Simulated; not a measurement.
# From PBE to G0W0: GaS/GaS/GaS (GaSe type multilayer)

Aim: the quasiparticle gap of GaS/GaS/GaS (GaSe type multilayer), starting from PBE.

Main program and level: unnamed code; PBE, then G0W0 on it, plane waves, PAW.

### Step 1. Set-up

The cell holds 12 atoms: 6 Ga and 6 S. Its edges and angles: a = 3.593 Å, b = 3.593 Å, c = 63.400 Å, α = 90.0°, β = 90.0°, γ = 120.0°. Regions: layer 1 (GaS), 4 atoms (2 Ga and 2 S); layer 2 (GaS), 4 atoms (2 Ga and 2 S); layer 3 (GaS), 4 atoms (2 Ga and 2 S). Vacuum lies along c.

The structure was relaxed with PBE-D3(BJ). The runs that relaxed it are not among those shown. The Coulomb interaction is cut off across the vacuum.

### Step 2. The PBE band structure

Levels along a band path and on the mesh show where this functional puts the band edges.

This step: DFT, PBE, plane waves, PAW; PAW set soft_1.

input.yaml

```yaml
crystal:
  lattice:
    - [3.5928531271, 0.0, 0.0]
    - [-1.7964265635, 3.1115020801, 0.0]
    - [0.0, 0.0, 63.4]
  atoms:
    - { symbol: Ga, position: [0.3333333333, 0.6666666667, 0.3974337625] }
    - { symbol: Ga, position: [0.3333333333, 0.6666666667, 0.3587999291] }
    - { symbol: S, position: [0.6666666667, 0.3333333333, 0.4145756687] }
    - { symbol: S, position: [0.6666666667, 0.3333333333, 0.3415912293] }
    - { symbol: Ga, position: [0.6666666667, 0.3333333333, 0.5193081373] }
    - { symbol: Ga, position: [0.6666666667, 0.3333333333, 0.4806918627] }
    - { symbol: S, position: [0.3333333333, 0.6666666667, 0.5364400293] }
    - { symbol: S, position: [0.3333333333, 0.6666666667, 0.4635599707] }
    - { symbol: Ga, position: [0.3333333333, 0.6666666667, 0.6412000709] }
    - { symbol: Ga, position: [0.3333333333, 0.6666666667, 0.6025662375] }
    - { symbol: S, position: [0.6666666667, 0.3333333333, 0.6584087707] }
    - { symbol: S, position: [0.6666666667, 0.3333333333, 0.5854243313] }
  periodic: [true, true, false]
kpoints:
  mp_grid: { grid: [6, 6, 1] }
  band_path:
    path:
      - [0, 0, 0]
      - [0.5, 0, 0]
      - [0.3333333333333, 0.3333333333333, 0]
      - [0, 0, 0]
    npoints: 10
hamiltonian:
  xc: pbe
  pseudopotentials: { kind: paw, paw: { folder: soft_1 } }
scf:
  occupations: { method: fermi_dirac, width: 0.02 }
  n_extra_bands: 8
output:
  eigenvalues: true
  write_density: true
  write_potential: true
  elf: true
  volumetric_format: npy
```

Command:

```sh
> dft run input.yaml --threads 3 --pin off --max-ram 92160MiB --backend cuda --events-out ev --progress --plain --runs-dir out --devices 1 --max-vram 13GiB
```

Numbers of over 12 decimals in the logs are rounded to 6 here.

The program printed:

```text
scf.n_extra_bands = 8 over 57 filled bands (N_el = 114.0): the run solves 65 bands
GPUs: using 1 of 1 available (devices: 1).
Engine: dft, x86_64-unknown-linux-gnu
Pseudopotentials: kind: paw
Pseudopotential: Ga, paw, valence charge 13, recommended cutoff 420 eV (normal), soft_1/Ga.paw
Pseudopotential: S, paw, valence charge 6, recommended cutoff 420 eV (normal), soft_1/S.paw
Functional definition: PBE
  parameter kappa = 0.804
  parameter beta = 0.066725
  exchange = pbe_x(kappa = kappa, mu = beta*pi^2/3)
  correlation = pbe_c(beta = beta)
device memory: the entry about to start is reckoned to put 6.8 GiB on a device that reports 43.5 GiB free (of which the cap on the GPU budget leaves the run 13.0 GiB)
GPU FFT provider: cuFFT
GPU libraries: cuBLAS 13.8.2, cuFFT 12.4.0, cuSOLVER 12.3.4
Crystal: 12 atoms, lattice volume = 708.759 Å³
Basis set: ecut = 420 eV, 13639 PW (Γ)
Bands: 65, of which v1, the nominal top of the filled ones, is band 57 counted from 1 (56 counted from 0)
Symmetry: 12 space group operations
Space group: P-6m2 (ITA 187), of the structure as read, at distance tolerance 8.9e-5 Å
k-points: 7 of 36 (time reversal used)
Non-local potential: Ga, projectors of the file, l = 0: 2, l = 1: 2, l = 2: 3, l = 3: 1
Non-local potential: S, projectors of the file, l = 0: 2, l = 1: 2, l = 2: 1
PAW form: soft (Blöchl's): semilocal exchange-correlation on the pseudo side does not see the compensation charge
PAW one-centre angular grid: Ga, 590 points (default); XC on 64 Gauss nodes
PAW one-centre angular grid: S, 110 points (default); XC on 64 Gauss nodes
Initial density: superposition of atomic densities (neutral atoms: chi_scale 0, normalization atom)
Initial wavefunctions: pseudopotential atomic-orbital guess
GPU buffer pool allocated for 270000 grid points (all kernels)
GPU transforms: local potential and band sums: pruned to the plane-wave sphere, on 25×25×432
Functional: x = pbe(κ = 0.804, μ = 0.219515), c = pbe(β = 0.066725)
SCF iter   1: F=—  HF=-28119.574776 eV  |F-HF|=—  |Δ(HF+E_count)|=         —  Δρ=2.65e-2  dr2=5.63e0  ethr=3.10e-3  ⟨swp⟩=13.0  Hψ=2773  notcnv=0
preconditioner: auto → Resta (q_TF=auto, 2.012 Å⁻¹)  ε∞=2.3  [insulator: Δε(μ)=2.165 eV  Ē_g=13.167 eV  σ=0.020 eV  W_gap=1.00  n_scr=40 (ndim 8)  ℏωp=14.9 eV  f_vac=0.627  D(μ)=0.00/eV (n_scr^D=0)  ε∞_Penn≈2.3  vacuum switching on, ρ_ref=1.3e-2 e/Å³]
SCF iter   2: F=—  HF=-28118.347711 eV  |F-HF|=—  |Δ(HF+E_count)|=    1.23e0  Δρ=1.40e-2  dr2=1.01e0  ethr=3.10e-3  ⟨swp⟩=4.7  Hψ=1155  notcnv=0  defer=14
SCF iter   3: F=—  HF=-28118.279006 eV  |F-HF|=—  |Δ(HF+E_count)|=   6.87e-2  Δρ=5.98e-3  dr2=2.02e-1  ethr=8.88e-4  ⟨swp⟩=4.4  Hψ=1123  notcnv=0  defer=14
SCF iter   4: F=—  HF=-28118.275096 eV  |F-HF|=—  |Δ(HF+E_count)|=   3.91e-3  Δρ=1.58e-3  dr2=1.24e-2  ethr=1.77e-4  ⟨swp⟩=3.4  Hψ=1103  notcnv=0  defer=14
SCF iter   5: F=—  HF=-28118.275376 eV  |F-HF|=—  |Δ(HF+E_count)|=   2.80e-4  Δρ=4.31e-4  dr2=2.66e-3  ethr=1.09e-5  ⟨swp⟩=2.6  Hψ=1033  notcnv=0  defer=14
SCF iter   6: F=—  HF=-28118.274599 eV  |F-HF|=—  |Δ(HF+E_count)|=   7.76e-4  Δρ=1.95e-4  dr2=8.06e-4  ethr=2.34e-6  ⟨swp⟩=2.9  Hψ=1022  notcnv=0  defer=14
SCF iter   7: F=—  HF=-28118.274802 eV  |F-HF|=—  |Δ(HF+E_count)|=   2.02e-4  Δρ=9.71e-5  dr2=1.75e-4  ethr=7.07e-7  ⟨swp⟩=2.6  Hψ=762  notcnv=0  defer=14
SCF iter   8: F=—  HF=-28118.274667 eV  |F-HF|=—  |Δ(HF+E_count)|=   1.34e-4  Δρ=3.63e-5  dr2=2.20e-5  ethr=1.54e-7  ⟨swp⟩=3.0  Hψ=936  notcnv=0  defer=14
SCF iter   9: F=—  HF=-28118.275029 eV  |F-HF|=—  |Δ(HF+E_count)|=   3.62e-4  Δρ=9.80e-6  dr2=8.14e-7  ethr=1.93e-8  ⟨swp⟩=2.1  Hψ=845  notcnv=0  defer=14
SCF iter  10: F=—  HF=-28118.275029 eV  |F-HF|=—  |Δ(HF+E_count)|=   3.52e-7  Δρ=3.06e-6  dr2=1.18e-7  ethr=7.14e-10  ⟨swp⟩=3.0  Hψ=1248  notcnv=0  defer=14
SCF iter  11: F=-28118.275029 eV  HF=-28118.275029 eV  |F-HF|=6.49e-9  |Δ(HF+E_count)|=   9.41e-9  Δρ=8.32e-7  dr2=4.87e-9  ethr=8.77e-11  ⟨swp⟩=17.0  Hψ=1749  notcnv=0
SCF 1 converged in 11 iterations: F = -28118.275029 eV  dr2 = 4.87e-9
  greatest PAW one-centre occupation: 0.995 electrons in one spin orbital (limit 2), on the Ga atom at site 8 (counted from 0), in its partial waves of l = 2
device memory: the entry about to start is reckoned to put 4.9 GiB on a device that reports 39.9 GiB free (of which the cap on the GPU budget leaves the run 13.0 GiB)
NSCF: frozen V_eff on 31 k-points
WARN: The output density's exchange-correlation potential varies sharply where the density is thin. Do not read a vacuum level from v_tot or v_xc, or from such a field of the output density. On a cell that repeats whose density bears no net charge and no dipole along the vacuum's axis use v_es (v_loc + v_h of the components); under efield.dipole_correction with no amplitude use v_es + v_field, which holds any externa [...]
SCF converged after 11 iterations
Free energy (F): -28118.275029 eV
Harris-Foulkes:  -28118.275029 eV  (|F-HF|=6.49e-9)
Internal energy: -28118.275029 eV  (E = F + TS)
E sigma→0 (E₀):  -28118.275029 eV
Fermi energy:    -4.876626 eV
--- Per-component energies (eV) ---
  E_band       = -1829.432784
  E_kinetic    = 1302.118025
  E_local      = -885375.560851  (includes V_loc(G=0)·N_el)
  E_nonlocal   = -350.216639
  E_hartree    = 442962.070016
  E_xc         = -911.593709
  E_vxc        = -829.525131  (∫ρ·V_xc dr)
  E_paw        = -15600.582737  (= ΣΔE_a)
  E_vpaw       = -2500.404941  (= ΣTr[D̂ρ^β])
  E_aug_tail   = -0.001278  (compensation charges beyond the density's cutoff)
  E_ewald      = 429855.492142
  E_smearing   = -0.000000  (= −TS)
  E_closure    = -0.000000  (closes the sum)
  Σ components = -28118.275029   (vs F -28118.275029, Δ=0.00e0)
--- Band table (eV; the first three rows and the last of 7) ---
  k-point 0: bands = [... 53 lower, -6.9839, -6.8042, -6.3228, -5.8045, -3.8298, -3.5711, -3.3241, -2.7075, ... 4 higher]
  k-point 1: bands = [... 53 lower, -7.3231, -6.5076, -6.2005, -5.9016, -2.7924, -2.7144, -2.6177, -2.4573, ... 4 higher]
  k-point 2: bands = [... 53 lower, -7.8913, -6.7537, -6.7048, -6.6814, -3.6880, -3.5070, -3.3084, -3.2009, ... 4 higher]
  k-point 6: bands = [... 53 lower, -7.8557, -7.5839, -7.4987, -7.4730, -3.7306, -3.5465, -3.3597, -2.4108, ... 4 higher]
```

Elapsed: 10 s, on 1 × NVIDIA H100 80GB HBM3 (shared by 6 runs) with 3 threads of AMD EPYC 7R13 (Zen 3), shared host; peak memory 1.2 GiB; 14 s of CPU time.

Numbers from this step:

| Quantity | Value |
| --- | --- |
| filled bands | 57 |
| gap | 1.869 eV |
| valence top at | k = (0.033, 0.033, 0.000) |
| conduction bottom at | M |
| least direct gap | 1.975 eV |
| cell height | 63.4 Å |
| thickness between outer atoms | 20.09 Å |
| ionisation potential (top face) | 5.796 eV |
| electron affinity (top face) | 3.928 eV |

Over mesh and path the gap is 1.869 eV, from k = (0.033, 0.033, 0.000) to k = (0.500, 0.000, 0.000). The least direct gap found is 1.975 eV, at k = Γ. On the 6×6×1 mesh alone the same run gives 1.877 eV, so that mesh misses an edge of PBE: 1.877 − 1.869 = +0.008 eV. The program's warnings for this run: xc potential rough in thin density.

Electronic bands along the path, in eV, zero at the top of the highest nominally filled band:

```csv
point,band 54,band 55,band 56,band 57,band 58,band 59,band 60,band 61
Γ,-1.19,-1.01,-0.53,-0.01,1.97,2.23,2.47,3.09
halfway,-1.83,-0.70,-0.54,-0.41,2.61,2.74,2.90,3.04
M,-2.16,-1.88,-1.68,-1.50,1.87,1.99,2.11,2.19
halfway,-2.04,-1.83,-1.64,-1.49,2.48,2.50,2.50,2.84
K,-2.06,-1.79,-1.70,-1.68,2.07,2.25,2.44,3.39
halfway,-2.21,-0.69,-0.61,-0.56,3.19,3.28,3.36,3.44
Γ,-1.19,-1.01,-0.53,-0.01,1.97,2.23,2.47,3.09
```

ELF in the ca plane at fractional y = 0.333, with atoms of S and Ga within 0.2 Å of it. It is the smooth field of the valence electrons, not physical close to the nuclei.

Ten even steps from '0' (0.00) to '9' (0.93), each cell a mean:
```
00000000000000125788888532111257888851013443
00000000000000257998668741001368758984001222
00000000000001358996016741000377204996000121
00000000000001258997237741000368416995000121
00000000000000136899888631001368889972001332
00000000000000013567776422222235777630025665
00000000000000000012232223453222332100157777
00000000000000000000122223554222210000267777
00000000000000001234554323443223555310146776
```
Columns run along c (16.0 Å, from fractional 0.22 to 0.48 of the cell), rows up along a (3.6 Å). Atoms in or near the plane, at fractional coordinates: S at (0.41, 0.67), S at (0.34, 0.67).

Valence density in the ca plane at fractional y = 0.333, with atoms of S and Ga within 0.2 Å of it. It is the smooth field of the valence electrons, not physical close to the nuclei.

Values in e/Å³, 5 rows by 16 columns, each cell a mean:
```
0.0 0.0 0.0 0.0 0.0 0.0 0.2 0.8 0.4 0.1 0.1 0.6 0.7 0.1 0.1 0.4
0.0 0.0 0.0 0.0 0.0 0.0 0.5 0.7 0.6 0.1 0.1 0.8 0.8 0.2 0.0 1.1
0.0 0.0 0.0 0.0 0.0 0.0 0.3 0.8 0.4 0.1 0.1 0.6 0.8 0.1 0.1 0.4
0.0 0.0 0.0 0.0 0.0 0.0 0.0 0.2 0.2 0.1 0.1 0.2 0.2 0.0 0.1 0.3
0.0 0.0 0.0 0.0 0.0 0.0 0.0 0.2 0.2 0.1 0.2 0.2 0.1 0.0 0.1 0.3
```
Columns run along c (16.0 Å, from fractional 0.22 to 0.48 of the cell), rows up along a (3.6 Å). Atoms in or near the plane, at fractional coordinates: S at (0.41, 0.67), S at (0.34, 0.67).

(Part 1 of 3 ends here.)

[Paths, hosts, dates, memory and timing lines, banners, echoed tables and standing remarks are left out of the program output.]

[Logs are printed without paths, hosts, clocks, repeated set-up lines and the standing remarks that a program may print on its own settings, such as how far it seeks lower states.]

[Runs of the session that timed out or met a known fault of the program may be left out.]

[Cells called generated may have been cut or substituted from an entry of the Crystallography Open Database or the Materials Project.]

[Hosts, paths, dates, database ids (printed as entryN), source tags and the programs' standing remarks are cut or masked in the printed files.]
